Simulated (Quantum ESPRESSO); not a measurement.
## MgS (Niningerite): modes at Γ and the response to a field

Aim: the zone-centre modes of MgS (Niningerite).

Main program and level: Quantum ESPRESSO 7.5; DFT LDA, scalar-relativistic, plane waves, PseudoDojo norm-conserving pseudopotentials.

### 1. The structure

It takes space group Fm-3m (No. 225, cubic). The conventional cell has a = 5.203 Å, b = 5.203 Å, c = 5.203 Å, α = 90.00°, β = 90.00°, γ = 90.00°. Nearest to Mg lie 6 S at 2.60 Å. Nearest to S lie 6 Mg at 2.60 Å. Farther neighbours and most contacts between anions are not listed.

### 2. A probe with smearing

A cheap run with smearing and empty bands tells whether the crystal has a gap, which decides between fixed occupations and smearing later on.

Contents of probe.in:

```
&control
   calculation = 'scf'
   prefix = 'x'
   outdir = './tmp'
   pseudo_dir = './pseudo'
   tprnfor = .true.
   tstress = .true.
   verbosity = 'high'
/
&system
   ibrav = 0
   nat = 2
   ntyp = 2
   ecutwfc = 92.0
   occupations = 'smearing'
   smearing = 'gaussian'
   degauss = 0.01
/
&electrons
   conv_thr = 1.0d-07
   mixing_beta = 0.7
   electron_maxstep = 100
/
ATOMIC_SPECIES
 Mg     24.3050  Mg.upf
 S      32.0600  S.upf
CELL_PARAMETERS angstrom
    -2.601650000    0.000000000    2.601650000
     0.000000000    2.601650000    2.601650000
    -2.601650000    2.601650000    0.000000000
ATOMIC_POSITIONS crystal
 Mg     0.000000000   0.000000000   0.000000000
 S      0.500000000   0.500000000   0.500000000
K_POINTS automatic
 6 6 6 0 0 0
```

Started as:

```
$ OMP_NUM_THREADS=1 mpirun -n 4 pw.x -nk 4 -in probe.in > probe.out
```

What it wrote:

```text
[banners, grids, parts of the stress and lines that vanish by symmetry left out]
Program PWSCF v.7.5
     Message from routine setup:
     using ibrav=0 with symmetry is DISCOURAGED, use correct ibrav instead
[...]
kinetic-energy cutoff     =      92.0000  Ry
     charge density cutoff     =     368.0000  Ry
     scf convergence threshold =      1.0E-07
[...]
Exchange-correlation= SLA  PW   NOGX NOGC
                           (   1   4   0   0   0   0   0)
[...]
48 Sym. Ops., with inversion, found
[...]
(     0          1          0      )
                  (     0          0          1      )
[...]
(  0.0000000  1.0000000  0.0000000 )
                  ( -0.0000000 -0.0000000  1.0000000 )
[...]
(     1          0         -1      )
                  (     0          0         -1      )
[...]
( -0.0000000 -1.0000000 -0.0000000 )
[...]
(     0          1         -1      )
                  (     0          1          0      )
[...]
( -1.0000000  0.0000000  0.0000000 )
                  (  0.0000000  1.0000000 -0.0000000 )
[...]
number of k points=    16  Gaussian smearing, width (Ry)=  0.0100
[...]
End of self-consistent calculation
[...]
the Fermi energy is     7.9958 ev
!    total energy              =    -140.89757719 Ry
[...]
convergence has been achieved in   6 iterations
[...]
atom    1 type  1   force =     0.00000000    0.00000000    0.00000000
     atom    2 type  2   force =     0.00000000    0.00000000    0.00000000
[...]
Total force =     0.000000     Total SCF correction =     0.000000
[...]
total   stress  (Ry/bohr**3)                   (kbar)     P=      -31.38
[...]
XML data file, charge density, pseudopotentials, collected wavefunctions

   JOB DONE.
```

Wall time 2.7 s (4 MPI ranks of Arm Neoverse V2, shared host); 11 s of CPU time.

This step gave:

```
volume per atom   : 17.61 Å³
pressure          : -3.138 GPa
gap on the k-mesh : 2.559 eV
```

A gap of 2.6 eV opens on this mesh, so the crystal is taken as an insulator; the start stands at -3.1 GPa.

### 3. Relaxation

The relaxation runs at a cutoff a fifth above that of the response, since stress converges more slowly with the basis than frequencies do. Forces and stress are brought to rest with tight thresholds.

Contents of relax.in:

```
&control
   calculation = 'vc-relax'
   prefix = 'x'
   outdir = './tmp'
   pseudo_dir = './pseudo'
   tprnfor = .true.
   tstress = .true.
   forc_conv_thr = 2.0d-05
   etot_conv_thr = 1.0d-07
   nstep = 40
/
&system
   ibrav = 0
   nat = 2
   ntyp = 2
   ecutwfc = 110
   occupations = 'fixed'
   nbnd = 10
/
&electrons
   conv_thr = 1.0d-11
   mixing_beta = 0.7
   electron_maxstep = 100
/
&ions
/
&cell
   press_conv_thr = 0.2
/
ATOMIC_SPECIES
 Mg     24.3050  Mg.upf
 S      32.0600  S.upf
CELL_PARAMETERS angstrom
    -2.601650000    0.000000000    2.601650000
     0.000000000    2.601650000    2.601650000
    -2.601650000    2.601650000    0.000000000
ATOMIC_POSITIONS crystal
 Mg     0.000000000   0.000000000   0.000000000
 S      0.500000000   0.500000000   0.500000000
K_POINTS automatic
 8 8 8 0 0 0
```

Started as:

```
$ OMP_NUM_THREADS=1 mpirun -n 4 pw.x -nk 4 -in relax.in > relax.out
```

What it wrote:

```text
[banners, grids, parts of the stress and lines that vanish by symmetry left out]
[banner, memory and clock lines left out]
Program PWSCF v.7.5

[...]
kinetic-energy cutoff     =     110.0000  Ry
     charge density cutoff     =     440.0000  Ry
     scf convergence threshold =      1.0E-11
[...]
energy convergence thresh.=      1.0E-07
     force convergence thresh. =      2.0E-05
     press convergence thresh. =      2.0E-01
     Exchange-correlation= SLA  PW   NOGX NOGC
                           (   1   4   0   0   0   0   0)
[...]
48 Sym. Ops., with inversion, found
[...]
number of k points=    29
[...]
End of self-consistent calculation
[...]
highest occupied, lowest unoccupied level (ev):     6.1685    8.7304
!    total energy              =    -140.89782270 Ry
[...]
convergence has been achieved in  10 iterations
[...]
atom    1 type  1   force =     0.00000000    0.00000000    0.00000000
     atom    2 type  2   force =    -0.00000000   -0.00000000   -0.00000000
     Total force =     0.000000     Total SCF correction =     0.000000
[...]
total   stress  (Ry/bohr**3)                   (kbar)     P=      -31.67
[...]
number of bfgs steps    =   0
[...]
CELL_PARAMETERS (angstrom)
[...]
ATOMIC_POSITIONS (crystal)
Mg              -0.0000000000        0.0000000000       -0.0000000000
S                0.5000000000        0.5000000000        0.5000000000
[...]
New effective cutoffs (rho, wfc):  444.12  111.19
[...]
End of self-consistent calculation
[...]
highest occupied, lowest unoccupied level (ev):     6.3567    8.9524
!    total energy              =    -140.89849471 Ry
[...]
convergence has been achieved in   6 iterations
[...]
atom    1 type  1   force =     0.00000000   -0.00000000    0.00000000
     atom    2 type  2   force =    -0.00000000   -0.00000000    0.00000000
     Total force =     0.000000     Total SCF correction =     0.000000
[...]
total   stress  (Ry/bohr**3)                   (kbar)     P=      -19.98
[...]
number of bfgs steps    =   1
[...]
CELL_PARAMETERS (angstrom)
[...]
ATOMIC_POSITIONS (crystal)
Mg               0.0000000000        0.0000000000       -0.0000000000
S                0.5000000000        0.5000000000        0.5000000000
[...]
New effective cutoffs (rho, wfc):  451.42  113.01
[...]
End of self-consistent calculation
[...]
highest occupied, lowest unoccupied level (ev):     6.6474    9.2934
!    total energy              =    -140.89890013 Ry
[...]
convergence has been achieved in   8 iterations
[...]
atom    1 type  1   force =    -0.00000000   -0.00000000   -0.00000000
     atom    2 type  2   force =    -0.00000000    0.00000000   -0.00000000
     Total force =     0.000000     Total SCF correction =     0.000000
[...]
total   stress  (Ry/bohr**3)                   (kbar)     P=       -0.74
[...]
number of bfgs steps    =   2
[...]
CELL_PARAMETERS (angstrom)
[...]
ATOMIC_POSITIONS (crystal)
[...]
New effective cutoffs (rho, wfc):  451.70  113.08
[...]
End of self-consistent calculation
[...]
highest occupied, lowest unoccupied level (ev):     6.6586    9.3065
!    total energy              =    -140.89890064 Ry
[...]
convergence has been achieved in   6 iterations
[...]
atom    1 type  1   force =     0.00000000    0.00000000   -0.00000000
     atom    2 type  2   force =     0.00000000    0.00000000   -0.00000000
     Total force =     0.000000     Total SCF correction =     0.000000
[...]
total   stress  (Ry/bohr**3)                   (kbar)     P=        0.03
[...]
number of bfgs steps    =   3
[...]
small trust_radius: resetting bfgs history
[...]
CELL_PARAMETERS (angstrom)
[...]
ATOMIC_POSITIONS (crystal)
[...]
New effective cutoffs (rho, wfc):  451.70  113.08
[...]
End of self-consistent calculation
[...]
highest occupied, lowest unoccupied level (ev):     6.6584    9.3063
!    total energy              =    -140.89890064 Ry
[...]
convergence has been achieved in   3 iterations
[...]
atom    1 type  1   force =    -0.00000000    0.00000000   -0.00000000
     atom    2 type  2   force =     0.00000000    0.00000000    0.00000000
     Total force =     0.000000     Total SCF correction =     0.000000
[...]
total   stress  (Ry/bohr**3)                   (kbar)     P=        0.02
[...]
bfgs converged in   5 scf cycles and   4 bfgs steps
[...]
End of BFGS Geometry Optimization
     Final enthalpy           =    -140.8989006431 Ry
     File ./tmp/x.bfgs deleted, as requested
[...]
CELL_PARAMETERS (angstrom)
[...]
ATOMIC_POSITIONS (crystal)
Mg               0.0000000000        0.0000000000       -0.0000000000
S                0.5000000000        0.5000000000        0.5000000000
[...]
Final scf calculation at the relaxed structure.
[...]
kinetic-energy cutoff     =     110.0000  Ry
     charge density cutoff     =     440.0000  Ry
     scf convergence threshold =      1.0E-13
[...]
press convergence thresh. =      2.0E-01
     Exchange-correlation= SLA  PW   NOGX NOGC
                           (   1   4   0   0   0   0   0)
[...]
48 Sym. Ops., with inversion, found
[...]
number of k points=    29
[...]
c_bands:  1 eigenvalues not converged
     c_bands:  1 eigenvalues not converged
     c_bands:  1 eigenvalues not converged
[...]
End of self-consistent calculation
[...]
highest occupied, lowest unoccupied level (ev):     6.6585    9.3063
!    total energy              =    -140.89889877 Ry
[...]
convergence has been achieved in  12 iterations
[...]
atom    1 type  1   force =    -0.00000000   -0.00000000    0.00000000
     atom    2 type  2   force =     0.00000000    0.00000000   -0.00000000
     Total force =     0.000000     Total SCF correction =     0.000000
[...]
total   stress  (Ry/bohr**3)                   (kbar)     P=        0.03
[...]
XML data file, charge density, pseudopotentials, collected wavefunctions
```

Wall time 27 s (4 MPI ranks).

The steps of the relaxation:

```tsv
step	energy less that of the first step (eV)	largest force (eV/Å)	pressure (GPa)	volume (Å³)
1	0.0000	0.0000	-3.17	35.22
2	-0.0091	0.0000	-2.00	34.65
3	-0.0147	0.0000	-0.07	33.82
4	-0.0147	0.0000	0.00	33.79
5	-0.0147	0.0000	0.00	33.79
6	-0.0146	0.0000	0.00	33.79
```

```tsv
conventional cell, symmetrised	before	after	change
a (Å)	5.203	5.132	-1.4 %
b (Å)	5.203	5.132	-1.4 %
c (Å)	5.203	5.132	-1.4 %
volume (Å³/atom)	17.61	16.89	-4.1 %
```

Final coordinates:

```
CELL_PARAMETERS angstrom
-2.56586 0.00000 2.56586
0.00000 2.56586 2.56586
-2.56586 2.56586 0.00000
ATOMIC_POSITIONS crystal
Mg 0.00000 0.00000 0.00000
S 0.50000 0.50000 0.50000
```

The last row of the table of steps is pw.x's closing run on a basis chosen anew for the final cell, so its energy can jump.

This step gave:

```yaml
volume_per_atom: 16.89 Å³
pressure: 0.003000 GPa
gap_on_the_k_mesh: 2.648 eV
```

The volume changes by -4.1 % from the cell with which this run began.

### 4. Ground state

The response is built on this ground state, so it is converged far tighter than an energy would need. With a gap, occupations are fixed, which also allows the response to an electric field.

Contents of scf.in:

```
&control
   calculation = 'scf'
   prefix = 'x'
   outdir = './tmp'
   pseudo_dir = './pseudo'
   tprnfor = .true.
   tstress = .true.
/
&system
   ibrav = 0
   nat = 2
   ntyp = 2
   ecutwfc = 92.0
   occupations = 'fixed'
   nbnd = 10
/
&electrons
   conv_thr = 1.0d-12
   mixing_beta = 0.7
   electron_maxstep = 100
/
ATOMIC_SPECIES
 Mg     24.3050  Mg.upf
 S      32.0600  S.upf
CELL_PARAMETERS angstrom
    -2.565863873    0.000000000    2.565863873
     0.000000000    2.565863873    2.565863873
    -2.565863873    2.565863873    0.000000000
ATOMIC_POSITIONS crystal
 Mg     0.000000000   0.000000000   0.000000000
 S      0.500000000   0.500000000   0.500000000
K_POINTS automatic
 8 8 8 0 0 0
```

Started as:

```
$ OMP_NUM_THREADS=1 mpirun -n 4 pw.x -nk 4 -in scf.in > scf.out
```

What it wrote:

```text
[banners, grids, parts of the stress and lines that vanish by symmetry left out]
[banner, memory and clock lines left out]
Program PWSCF v.7.5

[...]
kinetic-energy cutoff     =      92.0000  Ry
     charge density cutoff     =     368.0000  Ry
     scf convergence threshold =      1.0E-12
[...]
Exchange-correlation= SLA  PW   NOGX NOGC
                           (   1   4   0   0   0   0   0)
[...]
48 Sym. Ops., with inversion, found
[...]
number of k points=    29
[...]
End of self-consistent calculation
[...]
highest occupied, lowest unoccupied level (ev):     6.6585    9.3064
!    total energy              =    -140.89887738 Ry
[...]
convergence has been achieved in  11 iterations
[...]
atom    1 type  1   force =    -0.00000000   -0.00000000   -0.00000000
     atom    2 type  2   force =    -0.00000000    0.00000000   -0.00000000
     Total force =     0.000000     Total SCF correction =     0.000000
[...]
total   stress  (Ry/bohr**3)                   (kbar)     P=       -0.03
[...]
XML data file, charge density, pseudopotentials, collected wavefunctions
```

It took 6.1 s on 4 MPI ranks; 24 s of CPU time.

Numbers from this step:

```
pressure : -0.003000 GPa
```

The cell stands at -0.0030 GPa, close enough for phonons.

(Part 1 of 4 ends here.)

[Host names and launcher messages were left out of these logs when they were recorded.]

[Logs are printed without paths, hosts, clocks, repeated set-up lines and the standing remarks that a program may print on its own settings, such as how far it seeks lower states.]

[Hosts, paths, dates, database ids (printed as entryN), source tags and the programs' standing remarks are cut or masked in the printed files.]
